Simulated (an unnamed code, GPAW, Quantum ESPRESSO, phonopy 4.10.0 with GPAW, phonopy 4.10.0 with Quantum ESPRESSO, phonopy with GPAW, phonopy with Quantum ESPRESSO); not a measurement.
**NbSi3 (Pm-3m): what a setting does to phonons from forces**

Wanted: convergence of finite-displacement phonons of NbSi3 (Pm-3m).

Main program and level: Quantum ESPRESSO 7.5; DFT LDA, scalar-relativistic, plane waves, JTH PAW pseudopotentials (first level).

The structure was built from a prototype and need not be the compound's stable phase.

## 1. The starting structure

Symmetry: Pm-3m, No. 221, cubic system. The conventional cell has a = 3.925 Å, b = 3.925 Å, c = 3.925 Å, α = 90.00°, β = 90.00°, γ = 90.00°. Nearest to Nb lie 12 Si at 2.78 Å. Nearest to Si lie 4 Nb at 2.78 Å and 8 Si at 2.78 Å. Farther neighbours are not listed.

## 2. A probe with smearing

A cheap run with smearing and empty bands tells whether the crystal has a gap, which sets the smearing width and the k meshes later on.

This step: DFT PBEsol, scalar-relativistic, plane waves, PAW; PAW set soft_1 (unnamed code).

File input.yaml:

```yaml
crystal:
  lattice:
    - [3.92527957, 0.0, 0.0]
    - [0.0, 3.92527957, 0.0]
    - [0.0, 0.0, 3.92527957]
  atoms:
    - { symbol: Nb, position: [0.0, 0.0, 0.0] }
    - { symbol: Si, position: [0.0, 0.5, 0.5] }
    - { symbol: Si, position: [0.5, 0.0, 0.5] }
    - { symbol: Si, position: [0.5, 0.5, 0.0] }
kpoints:
  mp_grid: { grid: [6, 6, 6] }
hamiltonian:
  xc: pbesol
  pseudopotentials: { kind: paw, paw: { folder: soft_1 }, xc_functional: pbe }
scf:
  occupations: { method: gaussian, width: 0.1 }
output:
  forces: true
  stress: true
  eigenvalues: true
```

Started as:

```sh
$ dft run input.yaml --threads 4 --pin off --max-ram 9216MiB --backend cpu --events-out ev --progress --plain --runs-dir out
```

Numbers of over 12 decimals in the logs are rounded to 6 here.

Log:

```text
Engine: dft, x86_64-unknown-linux-gnu
Pseudopotentials: kind: paw
Pseudopotential: Nb, paw, valence charge 13, recommended cutoff 420 eV (normal), soft_1/Nb.paw
Pseudopotential: Si, paw, valence charge 4, recommended cutoff 420 eV (normal), soft_1/Si.paw
Functional definition: PBEsol
  exchange = pbesol_x
  correlation = pbesol_c
Crystal: 4 atoms, lattice volume = 60.480 Å³
Basis set: ecut = 420 eV, 1213 PW (Γ), exchange–correlation on 54×54×54 points (8 copies of the dense FFT grid, shifted against one another)
Bands: 17, of which v1, the nominal top of the filled ones, is band 13 counted from 1 (12 counted from 0)
Symmetry: 48 space group operations
Space group: Pm-3m (ITA 221), of the structure as read, at distance tolerance 3.9e-5 Å
k-points: 20 of 216
Non-local potential: Nb, projectors of the file, l = 0: 3, l = 1: 2, l = 2: 2, l = 3: 1
Non-local potential: Si, projectors of the file, l = 0: 2, l = 1: 2, l = 2: 1
[...]
E_closure    = -0.000000  (closes the sum)
  Σ components = -6359.649272   (vs F -6359.649272, Δ=0.00e0)
--- Forces (eV/Å), atoms counted from 1 ---
  atom   1  Nb     0.00000000    -0.00000000     0.00000000
  atom   2  Si    -0.00000000    -0.00000000     0.00000000
  atom   3  Si    -0.00000000     0.00000000    -0.00000000
  atom   4  Si     0.00000000     0.00000000     0.00000000
  max |Σ_I F_I| component: 8.87e-31 eV/Å
--- Stress (GPa, compression-positive) ---
       -7.315519      -0.000000       0.000000
       -0.000000      -7.315519       0.000000
       -0.000000       0.000000      -7.315519
  P = ⅓ Tr σ = -7.3155 GPa (-73.155 kbar)
--- Band table (eV; the first three rows and the last of 20) ---
  k-point 0: bands = [... 9 lower, 9.2135, 12.3876, 12.3876, 12.3876, 13.6344, 15.4589, 15.4589, 15.7475]
  k-point 1: bands = [... 9 lower, 9.9610, 12.2500, 12.2500, 12.4709, 13.3261, 14.4405, 15.9698, 16.3811]
  k-point 2: bands = [... 9 lower, 11.3217, 11.3598, 12.2527, 12.2527, 12.6515, 14.8105, 16.1447, 16.1447]
  k-point 19: bands = [... 9 lower, 8.3786, 8.3786, 13.3709, 14.0158, 14.0158, 15.8268, 15.8268, 15.8268]
[key lines of the parts left out:]
SCF converged after 7 iterations
Free energy (F): -6359.649272 eV
Fermi energy:    13.346550 eV
```

It took 0.26 s on 4 threads of AMD EPYC 9B45 (Zen 5), shared host; peak memory 0.37 GiB.

Numbers from this step:

```yaml
pressure: -7.316 GPa
volume_per_atom: 15.12 Å³
gap_on_the_k_mesh: 0 eV
```

No gap opens on this mesh, so smearing is kept; the start stands at -7.3 GPa.

## 3. The level's own cell, Quantum ESPRESSO LDA

A level has its own equilibrium cell, which is sought here; levels that aren't relaxed below take the first one's cell. Plane waves with JTH PAW potentials: the basis doesn't move with the atoms and converges with the cutoff.

This step: DFT LDA, scalar-relativistic, plane waves, JTH PAW pseudopotentials (Quantum ESPRESSO 7.5).

File relax.py:

```python
import os
import numpy as np
from ase.io import read, write
from ase.calculators.espresso import Espresso, EspressoProfile
from ase.constraints import FixSymmetry
from ase.optimize import BFGS
from ase.filters import FrechetCellFilter

def calculator(label):
    return Espresso(profile=EspressoProfile(command='mpirun -n 4 pw.x -nk 4', pseudo_dir=os.path.abspath('pseudo')), directory=label,
                    pseudopotentials={'Nb': 'Nb.upf', 'Si': 'Si.upf'}, kpts=(12, 12, 12),
                    input_data=dict(ecutwfc=54.0, ecutrho=270.0, occupations='smearing', smearing='fd', degauss=0.00735, conv_thr=1e-10,
                                    mixing_beta=0.7, electron_maxstep=200, tprnfor=True, tstress=True))

atoms = read('POSCAR')
atoms.set_constraint(FixSymmetry(atoms, symprec=1e-3))
atoms.calc = calculator('relax')
opt = BFGS(FrechetCellFilter(atoms), trajectory='relax.traj')
if not opt.run(fmax=0.002, steps=80):
    raise RuntimeError('relaxation not converged')
print('cell', atoms.cell.cellpar().round(4), 'volume per atom', round(atoms.get_volume() / len(atoms), 4))
```

File POSCAR:

```
Nb Si
 1.0000000000000000
     3.9252795699999998    0.0000000000000000    0.0000000000000000
     0.0000000000000000    3.9252795699999998    0.0000000000000000
     0.0000000000000000    0.0000000000000000    3.9252795699999998
 Nb  Si 
   1   3
Direct
  0.0000000000000000  0.0000000000000000  0.0000000000000000
  0.0000000000000000  0.4999999999999999  0.4999999999999999
  0.4999999999999999  0.0000000000000000  0.4999999999999999
  0.4999999999999999  0.4999999999999999  0.0000000000000000
```

Started as:

```sh
$ python relax.py
```

Log:

```text
[clock times left out]
Step          Energy          fmax
BFGS:    0    -6258.639990        0.859329
BFGS:    1    -6258.669740        0.758605
BFGS:    2    -6258.766355        0.084985
BFGS:    3    -6258.767472        0.006953
BFGS:    4    -6258.767478        0.000103
cell [ 3.8321  3.8321  3.8321 90.     90.     90.    ] volume per atom 14.0683
```

The steps of the relaxation:

```tsv
step	energy less that of the first step (eV)	volume (Å³)
1	0.0000	60.48
2	-0.0298	59.93
3	-0.1264	55.91
4	-0.1275	56.30
5	-0.1275	56.27
```

```tsv
conventional cell, symmetrised	before	after	change
a (Å)	3.925	3.832	-2.4 %
b (Å)	3.925	3.832	-2.4 %
c (Å)	3.925	3.832	-2.4 %
volume (Å³/atom)	15.12	14.07	-7.0 %
```

Final coordinates:

```
CELL_PARAMETERS angstrom
3.83208 0.00000 0.00000
0.00000 3.83208 0.00000
0.00000 0.00000 3.83208
ATOMIC_POSITIONS crystal
Nb 0.00000 0.00000 0.00000
Si 0.00000 0.50000 0.50000
Si 0.50000 0.00000 0.50000
Si 0.50000 0.50000 0.00000
```

Worked out from the results:

```yaml
volume_per_atom: 14.07 Å³
```

The cutoff is raised for this step, since the stress converges more slowly than the forces and a low one would shrink the cell.

## 4. Forces on displaced atoms, Quantum ESPRESSO LDA (own cell)

At the zone centre all cells move alike, so single atoms of the unit cell are moved, by 0.02 Å along the few directions that symmetry leaves unlike. A plane-wave run of another program serves as the yardstick of the series.

File forces.py:

```python
import os
import numpy as np
from ase.io import read, write
from ase.calculators.espresso import Espresso, EspressoProfile
from glob import glob

def calculator(label):
    return Espresso(profile=EspressoProfile(command='mpirun -n 4 pw.x -nk 4', pseudo_dir=os.path.abspath('pseudo')), directory=label,
                    pseudopotentials={'Nb': 'Nb.upf', 'Si': 'Si.upf'}, kpts=(12, 12, 12),
                    input_data=dict(ecutwfc=40.0, ecutrho=200.0, occupations='smearing', smearing='fd', degauss=0.00735, conv_thr=1e-10,
                                    mixing_beta=0.7, electron_maxstep=200, tprnfor=True, tstress=False))

forces = []
for name in sorted(glob('POSCAR-*')):
    atoms = read(name, format='vasp')
    atoms.calc = calculator(name.replace('POSCAR', 'disp'))
    forces.append(atoms.get_forces())
    print(name, 'energy', round(atoms.get_potential_energy(), 6), 'eV  largest force', round(float(abs(forces[-1]).max()), 5), 'eV/A', flush=True)
np.save('forces.npy', np.array(forces))
```

File POSCAR:

```
Nb Si
 1.0000000000000000
     3.8320753999999990    0.0000000000000000    0.0000000000000000
     0.0000000000000000    3.8320753999999990    0.0000000000000000
     0.0000000000000000    0.0000000000000000    3.8320753999999990
 Nb  Si 
   1   3
Direct
  0.0000000000000000  0.0000000000000000  0.0000000000000000
  0.0000000000000000  0.5000000000000000  0.5000000000000000
  0.5000000000000000  0.0000000000000000  0.5000000000000000
  0.5000000000000000  0.5000000000000000  0.0000000000000000
```

File displace.py:

```python
import phonopy
from phonopy.interface.calculator import read_crystal_structure, write_supercells_with_displacements

cell, info = read_crystal_structure('POSCAR', interface_mode='vasp')
ph = phonopy.Phonopy(cell, supercell_matrix=[1, 1, 1], primitive_matrix='P')
ph.generate_displacements(distance=0.02)
write_supercells_with_displacements('vasp', ph.supercell, ph.supercells_with_displacements)
ph.save('phonopy_disp.yaml')
print(len(ph.supercells_with_displacements), 'displaced supercells of', len(ph.supercell), 'atoms')
```

Started as:

```sh
$ python displace.py
$ python forces.py
```

Log:

```text
POSCAR-001 energy -6258.750385 eV  largest force 0.09111 eV/A
POSCAR-002 energy -6258.750702 eV  largest force 0.07836 eV/A
```

The largest force components lie between 0.078 and 0.091 eV/Å. The forces are taken at 40 Ry, well under the cutoff of the relaxation, so they carry a larger basis error.

## 5. From forces to phonons, Quantum ESPRESSO LDA (own cell)

Forces over shifts give the constants, symmetry fills in the rest, and the drift of the forces is removed so that the acoustic modes vanish at Γ.

File phonons.py:

```python
import numpy as np
import phonopy

ph = phonopy.load('phonopy_disp.yaml', produce_fc=False, is_nac=False)
f = np.load('forces.npy')
ph.forces = f - f.mean(axis=1, keepdims=True)
ph.produce_force_constants()
ph.symmetrize_force_constants()
ph.run_qpoints([[0, 0, 0]])
print('THz', np.round(ph.qpoints.frequencies[0], 3))
ph.set_irreps([0, 0, 0], degeneracy_tolerance=0.05)
ph.show_irreps()
```

Started as:

```sh
$ python phonons.py
```

Log:

```text
THz [-2.366 -2.366 -2.366 -0.    -0.     0.     7.204  7.204  7.204  8.102
  8.102  8.102]

-------------------------------
  Irreducible representations
-------------------------------
q-point: [0. 0. 0.]
Point group: m-3m
Point group at q-point: m-3m

Original rotation matrices:

     1         2         3         4         5         6
 --------  --------  --------  --------  --------  --------
  1  0  0  -1  0  0   0 -1  0   0  1  0  -1  0  0   1  0  0
  0  1  0   0 -1  0   1  0  0  -1  0  0   0 -1  0   0  1  0
  0  0  1   0  0 -1   0  0  1   0  0 -1   0  0  1   0  0 -1

     7         8         9        10        11        12
 --------  --------  --------  --------  --------  --------
  0  1  0   0 -1  0   1  0  0  -1  0  0   0 -1  0   0  1  0
 -1  0  0   1  0  0   0 -1  0   0  1  0  -1  0  0   1  0  0
  0  0  1   0  0 -1   0  0 -1   0  0  1   0  0 -1   0  0  1

    13        14        15        16        17        18
 --------  --------  --------  --------  --------  --------
 -1  0  0   1  0  0   0  1  0   0 -1  0   0  0  1   0  0 -1
  0  1  0   0 -1  0   1  0  0  -1  0  0   1  0  0  -1  0  0
  0  0 -1   0  0  1   0  0 -1   0  0  1   0  1  0   0 -1  0

    19        20        21        22        23        24
 --------  --------  --------  --------  --------  --------
  0  0  1   0  0 -1   0  0  1   0  0 -1   0  0  1   0  0 -1
  0 -1  0   0  1  0  -1  0  0   1  0  0   0  1  0   0 -1  0
  1  0  0  -1  0  0   0 -1  0   0  1  0  -1  0  0   1  0  0

    25        26        27        28        29        30
 --------  --------  --------  --------  --------  --------
  0  0 -1   0  0  1   0  0 -1   0  0  1   0  0 -1   0  0  1
  1  0  0  -1  0  0   0 -1  0   0  1  0  -1  0  0   1  0  0
  0 -1  0   0  1  0  -1  0  0   1  0  0   0  1  0   0 -1  0

    31        32        33        34        35        36
 --------  --------  --------  --------  --------  --------
  0  0 -1   0  0  1   0  1  0   0 -1  0   1  0  0  -1  0  0
[...]
37        38        39        40        41        42
 --------  --------  --------  --------  --------  --------
[...]
43        44        45        46        47        48
 --------  --------  --------  --------  --------  --------
[...]
Transformation matrix:

 1.000  0.000  0.000
 0.000  1.000  0.000
 0.000  0.000  1.000

Rotation matrices after transformation matrix:

     E         i        C4        S4       C4^2       sgh
 --------  --------  --------  --------  --------  --------
[...]
C4        S4       C4^2       sgh       C2        sgd
 --------  --------  --------  --------  --------  --------
[...]
C4^2       sgh       C2        sgd       C3        S6
 --------  --------  --------  --------  --------  --------
[...]
C2        sgd       C3        S6        C4        S4
 --------  --------  --------  --------  --------  --------
[...]
C3        S6        C2        sgd       C3        S6
 --------  --------  --------  --------  --------  --------
[...]
C4        S4        C3        S6        C4        S4
 --------  --------  --------  --------  --------  --------
[...]
0  1  0   0 -1  0   0  0  1   0  0 -1   0  0  1   0  0 -1
  1  0  0  -1  0  0   1  0  0  -1  0  0   0 -1  0   0  1  0

    C3        S6        C2        sgd       C3        S6
 --------  --------  --------  --------  --------  --------
  0 -1  0   0  1  0  -1  0  0   1  0  0   0 -1  0   0  1  0
  0  0  1   0  0 -1   0  0  1   0  0 -1   0  0 -1   0  0  1
 -1  0  0   1  0  0   0  1  0   0 -1  0   1  0  0  -1  0  0

    C2        sgd       C3        S6        C4        S4
 --------  --------  --------  --------  --------  --------
 -1  0  0   1  0  0   0  1  0   0 -1  0   1  0  0  -1  0  0
  0  0 -1   0  0  1   0  0 -1   0  0  1   0  0 -1   0  0  1
  0 -1  0   0  1  0  -1  0  0   1  0  0   0  1  0   0 -1  0

Character table:

  1 (  -2.366): T1u
    ( 3,   0.0) ( 3, 180.0) ( 1,   0.0) ( 1, 180.0) ( 1, 180.0) ( 1,   0.0)
    ( 1,   0.0) ( 1, 180.0) ( 1, 180.0) ( 1,   0.0) ( 1, 180.0) ( 1,   0.0)
    ( 1, 180.0) ( 1,   0.0) ( 1, 180.0) ( 1,   0.0) ( 0,   0.0) ( 0,   0.0)
    ( 1, 180.0) ( 1,   0.0) ( 0,   0.0) ( 0,   0.0) ( 1,   0.0) ( 1, 180.0)
    ( 0,   0.0) ( 0,   0.0) ( 1, 180.0) ( 1,   0.0) ( 0,   0.0) ( 0,   0.0)
    ( 1,   0.0) ( 1, 180.0) ( 0,   0.0) ( 0,   0.0) ( 1,   0.0) ( 1, 180.0)
    ( 0,   0.0) ( 0,   0.0) ( 1, 180.0) ( 1,   0.0) ( 0,   0.0) ( 0,   0.0)
    ( 1, 180.0) ( 1,   0.0) ( 0,   0.0) ( 0,   0.0) ( 1,   0.0) ( 1, 180.0)

  4 (  -0.000): T1u
    ( 3,   0.0) ( 3, 180.0) ( 1,   0.0) ( 1, 180.0) ( 1, 180.0) ( 1,   0.0)
    ( 1,   0.0) ( 1, 180.0) ( 1, 180.0) ( 1,   0.0) ( 1, 180.0) ( 1,   0.0)
    ( 1, 180.0) ( 1,   0.0) ( 1, 180.0) ( 1,   0.0) ( 0,   0.0) ( 0,   0.0)
    ( 1, 180.0) ( 1,   0.0) ( 0,   0.0) ( 0,   0.0) ( 1,   0.0) ( 1, 180.0)
    ( 0,   0.0) ( 0,   0.0) ( 1, 180.0) ( 1,   0.0) ( 0,   0.0) ( 0,   0.0)
    ( 1,   0.0) ( 1, 180.0) ( 0,   0.0) ( 0,   0.0) ( 1,   0.0) ( 1, 180.0)
    ( 0,   0.0) ( 0,   0.0) ( 1, 180.0) ( 1,   0.0) ( 0,   0.0) ( 0,   0.0)
    ( 1, 180.0) ( 1,   0.0) ( 0,   0.0) ( 0,   0.0) ( 1,   0.0) ( 1, 180.0)

  7 (   7.204): T2u
[...]
10 (   8.102): T1u
    ( 3,   0.0) ( 3, 180.0) ( 1,   0.0) ( 1, 180.0) ( 1, 180.0) ( 1,   0.0)
    ( 1,   0.0) ( 1, 180.0) ( 1, 180.0) ( 1,   0.0) ( 1, 180.0) ( 1,   0.0)
    ( 1, 180.0) ( 1,   0.0) ( 1, 180.0) ( 1,   0.0) ( 0,   0.0) ( 0,   0.0)
    ( 1, 180.0) ( 1,   0.0) ( 0,   0.0) ( 0,   0.0) ( 1,   0.0) ( 1, 180.0)
    ( 0,   0.0) ( 0,   0.0) ( 1, 180.0) ( 1,   0.0) ( 0,   0.0) ( 0,   0.0)
    ( 1,   0.0) ( 1, 180.0) ( 0,   0.0) ( 0,   0.0) ( 1,   0.0) ( 1, 180.0)
    ( 0,   0.0) ( 0,   0.0) ( 1, 180.0) ( 1,   0.0) ( 0,   0.0) ( 0,   0.0)
    ( 1, 180.0) ( 1,   0.0) ( 0,   0.0) ( 0,   0.0) ( 1,   0.0) ( 1, 180.0)
```

Numbers from this step:

```yaml
highest_optical_zone_centre_mode_no_lo_to_term: 270.2 cm⁻¹
lowest_optical_zone_centre_mode: -78.92 cm⁻¹
```

No LO-TO term; unit eigenvectors of the mass-weighted matrix. Modes at Γ, with each element's share of the kinetic energy (negative means imaginary):

```tsv
mode	frequency (cm⁻¹)	symmetry	Nb %	Si %
1	-78.9	T1u	27	73
2	-78.9	T1u	27	73
3	-78.9	T1u	27	73
4	0.0	T1u	52	48
5	0.0	T1u	52	48
6	0.0	T1u	52	48
7	240.3	T2u	0	100
8	240.3	T2u	0	100
9	240.3	T2u	0	100
10	270.2	T1u	21	79
11	270.2	T1u	21	79
12	270.2	T1u	21	79
```

Displacements in mode 2 (-78.9 cm⁻¹), the largest set to 1:
```
Nb1  0.00  0.03 -0.34
Si2  0.00  0.00  0.05
Si3  0.00 -0.09  0.05
Si4  0.00  0.00  1.00
```

Displacements in mode 10 (270.2 cm⁻¹), the largest set to 1:
```
Nb1  0.00  0.00 -0.43
Si2  0.00  0.00  1.00
Si3  0.00  0.00  1.00
Si4  0.00  0.00 -0.58
```

The lowest optical mode at Γ is imaginary, 79i cm⁻¹.

## 6. Forces on displaced atoms, smearing 0.1 eV

Smearing blurs the Fermi surface: a wide one hides anomalies, a narrow one needs more k-points. Plane waves don't move with the atoms and converge with the cutoff; the PAW setups add fixed atomic parts.

This step: DFT LDA, scalar-relativistic, plane waves, GPAW PAW setups (GPAW 26.7.0).

File forces.py:

```python
import os
import numpy as np
from ase.io import read, write
from gpaw import GPAW, PW, FermiDirac
from glob import glob
from ase.parallel import parprint, world

def calculator(label):
    return GPAW(mode=PW(500), xc='LDA', kpts={'size': (12, 12, 12), 'gamma': True}, occupations=FermiDirac(0.1),
                convergence={'forces': 1e-4, 'density': 1e-7}, maxiter=200, txt=label + '.txt')

forces = []
for name in sorted(glob('POSCAR-*')):
    atoms = read(name, format='vasp')
    atoms.calc = calculator(name.replace('POSCAR', 'disp'))
    forces.append(atoms.get_forces())
    parprint(name, 'energy', round(atoms.get_potential_energy(), 6), 'eV  largest force', round(float(abs(forces[-1]).max()), 5), 'eV/A', flush=True)
if world.rank == 0:
    np.save('forces.npy', np.array(forces))
```

POSCAR is that of step 4.

displace.py is that of step 4.

Started as:

```sh
$ python displace.py
$ mpirun -n 4 gpaw python forces.py
```

Log:

```text
POSCAR-001 energy -28.908042 eV  largest force 0.08992 eV/A
POSCAR-002 energy -28.908343 eV  largest force 0.07799 eV/A
```

The largest force components lie between 0.078 and 0.090 eV/Å.

## 7. Force constants by phonopy, smearing 0.1 eV

phonons.py is that of step 5.

Started as:

```sh
$ python phonons.py
```

Log:

```text
THz [-2.279 -2.279 -2.279 -0.     0.     0.     7.158  7.158  7.158  8.129
  8.129  8.129]

-------------------------------
  Irreducible representations
-------------------------------
q-point: [0. 0. 0.]
Point group: m-3m
Point group at q-point: m-3m

Original rotation matrices:

     1         2         3         4         5         6
 --------  --------  --------  --------  --------  --------
  1  0  0  -1  0  0   0 -1  0   0  1  0  -1  0  0   1  0  0
  0  1  0   0 -1  0   1  0  0  -1  0  0   0 -1  0   0  1  0
  0  0  1   0  0 -1   0  0  1   0  0 -1   0  0  1   0  0 -1

     7         8         9        10        11        12
 --------  --------  --------  --------  --------  --------
[...]
13        14        15        16        17        18
 --------  --------  --------  --------  --------  --------
[...]
37        38        39        40        41        42
[...]
43        44        45        46        47        48
[...]
Transformation matrix:

 1.000  0.000  0.000
 0.000  1.000  0.000
 0.000  0.000  1.000
[...]
C4^2       sgh       C2        sgd       C3        S6
[...]
C2        sgd       C3        S6        C4        S4
[...]
C3        S6        C2        sgd       C3        S6
[...]
C4        S4        C3        S6        C4        S4
[...]
C3        S6        C2        sgd       C3        S6
 --------  --------  --------  --------  --------  --------
[...]
C2        sgd       C3        S6        C4        S4
 --------  --------  --------  --------  --------  --------
[...]
0  0 -1   0  0  1   0  0 -1   0  0  1   0  0 -1   0  0  1
  0 -1  0   0  1  0  -1  0  0   1  0  0   0  1  0   0 -1  0

Character table:

  1 (  -2.279): T1u
    ( 3,   0.0) ( 3, 180.0) ( 1,   0.0) ( 1, 180.0) ( 1, 180.0) ( 1,   0.0)
    ( 1,   0.0) ( 1, 180.0) ( 1, 180.0) ( 1,   0.0) ( 1, 180.0) ( 1,   0.0)
    ( 1, 180.0) ( 1,   0.0) ( 1, 180.0) ( 1,   0.0) ( 0,   0.0) ( 0,   0.0)
[...]
4 (  -0.000): T1u
[...]
7 (   7.158): T2u
[...]
10 (   8.129): T1u
[...]
( 0,   0.0) ( 0,   0.0) ( 1, 180.0) ( 1,   0.0) ( 0,   0.0) ( 0,   0.0)
    ( 1, 180.0) ( 1,   0.0) ( 0,   0.0) ( 0,   0.0) ( 1,   0.0) ( 1, 180.0)
```

The highest optical mode goes from 270.2 cm⁻¹ in the first run to 271.1 cm⁻¹ in the same cell.

## 8. The two compared: Quantum ESPRESSO LDA JTH PAW 40 (own cell) and GPAW LDA 500, width 0.1 eV

Modes are matched by rank at each shared wavevector, so modes of unlike symmetry can be paired where their order differs.

Worked out from the results:

```yaml
root_mean_square_difference: 1.97 cm⁻¹
largest_difference: 2.92 cm⁻¹
```

Mode numbers are those of the first run; the acoustic modes at Γ are left out. Frequencies side by side, by row:

```tsv
q (reciprocal lattice)	mode	Quantum ESPRESSO LDA JTH PAW 40 (own cell) (cm⁻¹)	GPAW LDA 500, width 0.1 eV (cm⁻¹)
0 0 0	1	-78.92	-76
0 0 0	2	-78.92	-76
0 0 0	3	-78.92	-76
0 0 0	7	240.3	238.8
0 0 0	8	240.3	238.8
0 0 0	9	240.3	238.8
0 0 0	10	270.2	271.1
0 0 0	11	270.2	271.1
0 0 0	12	270.2	271.1
```

The largest difference on the solved modes is 2.9 cm⁻¹, 1.1 % of the first level's highest frequency.

(Continued in part 2 of 2.)

[Host names and launcher messages were left out of these logs when they were recorded.]

[Logs are printed without paths, hosts, clocks, repeated set-up lines and the standing remarks that a program may print on its own settings, such as how far it seeks lower states.]

[Hosts, paths, dates, database ids (printed as entryN), source tags and the programs' standing remarks are cut or masked in the printed files.]
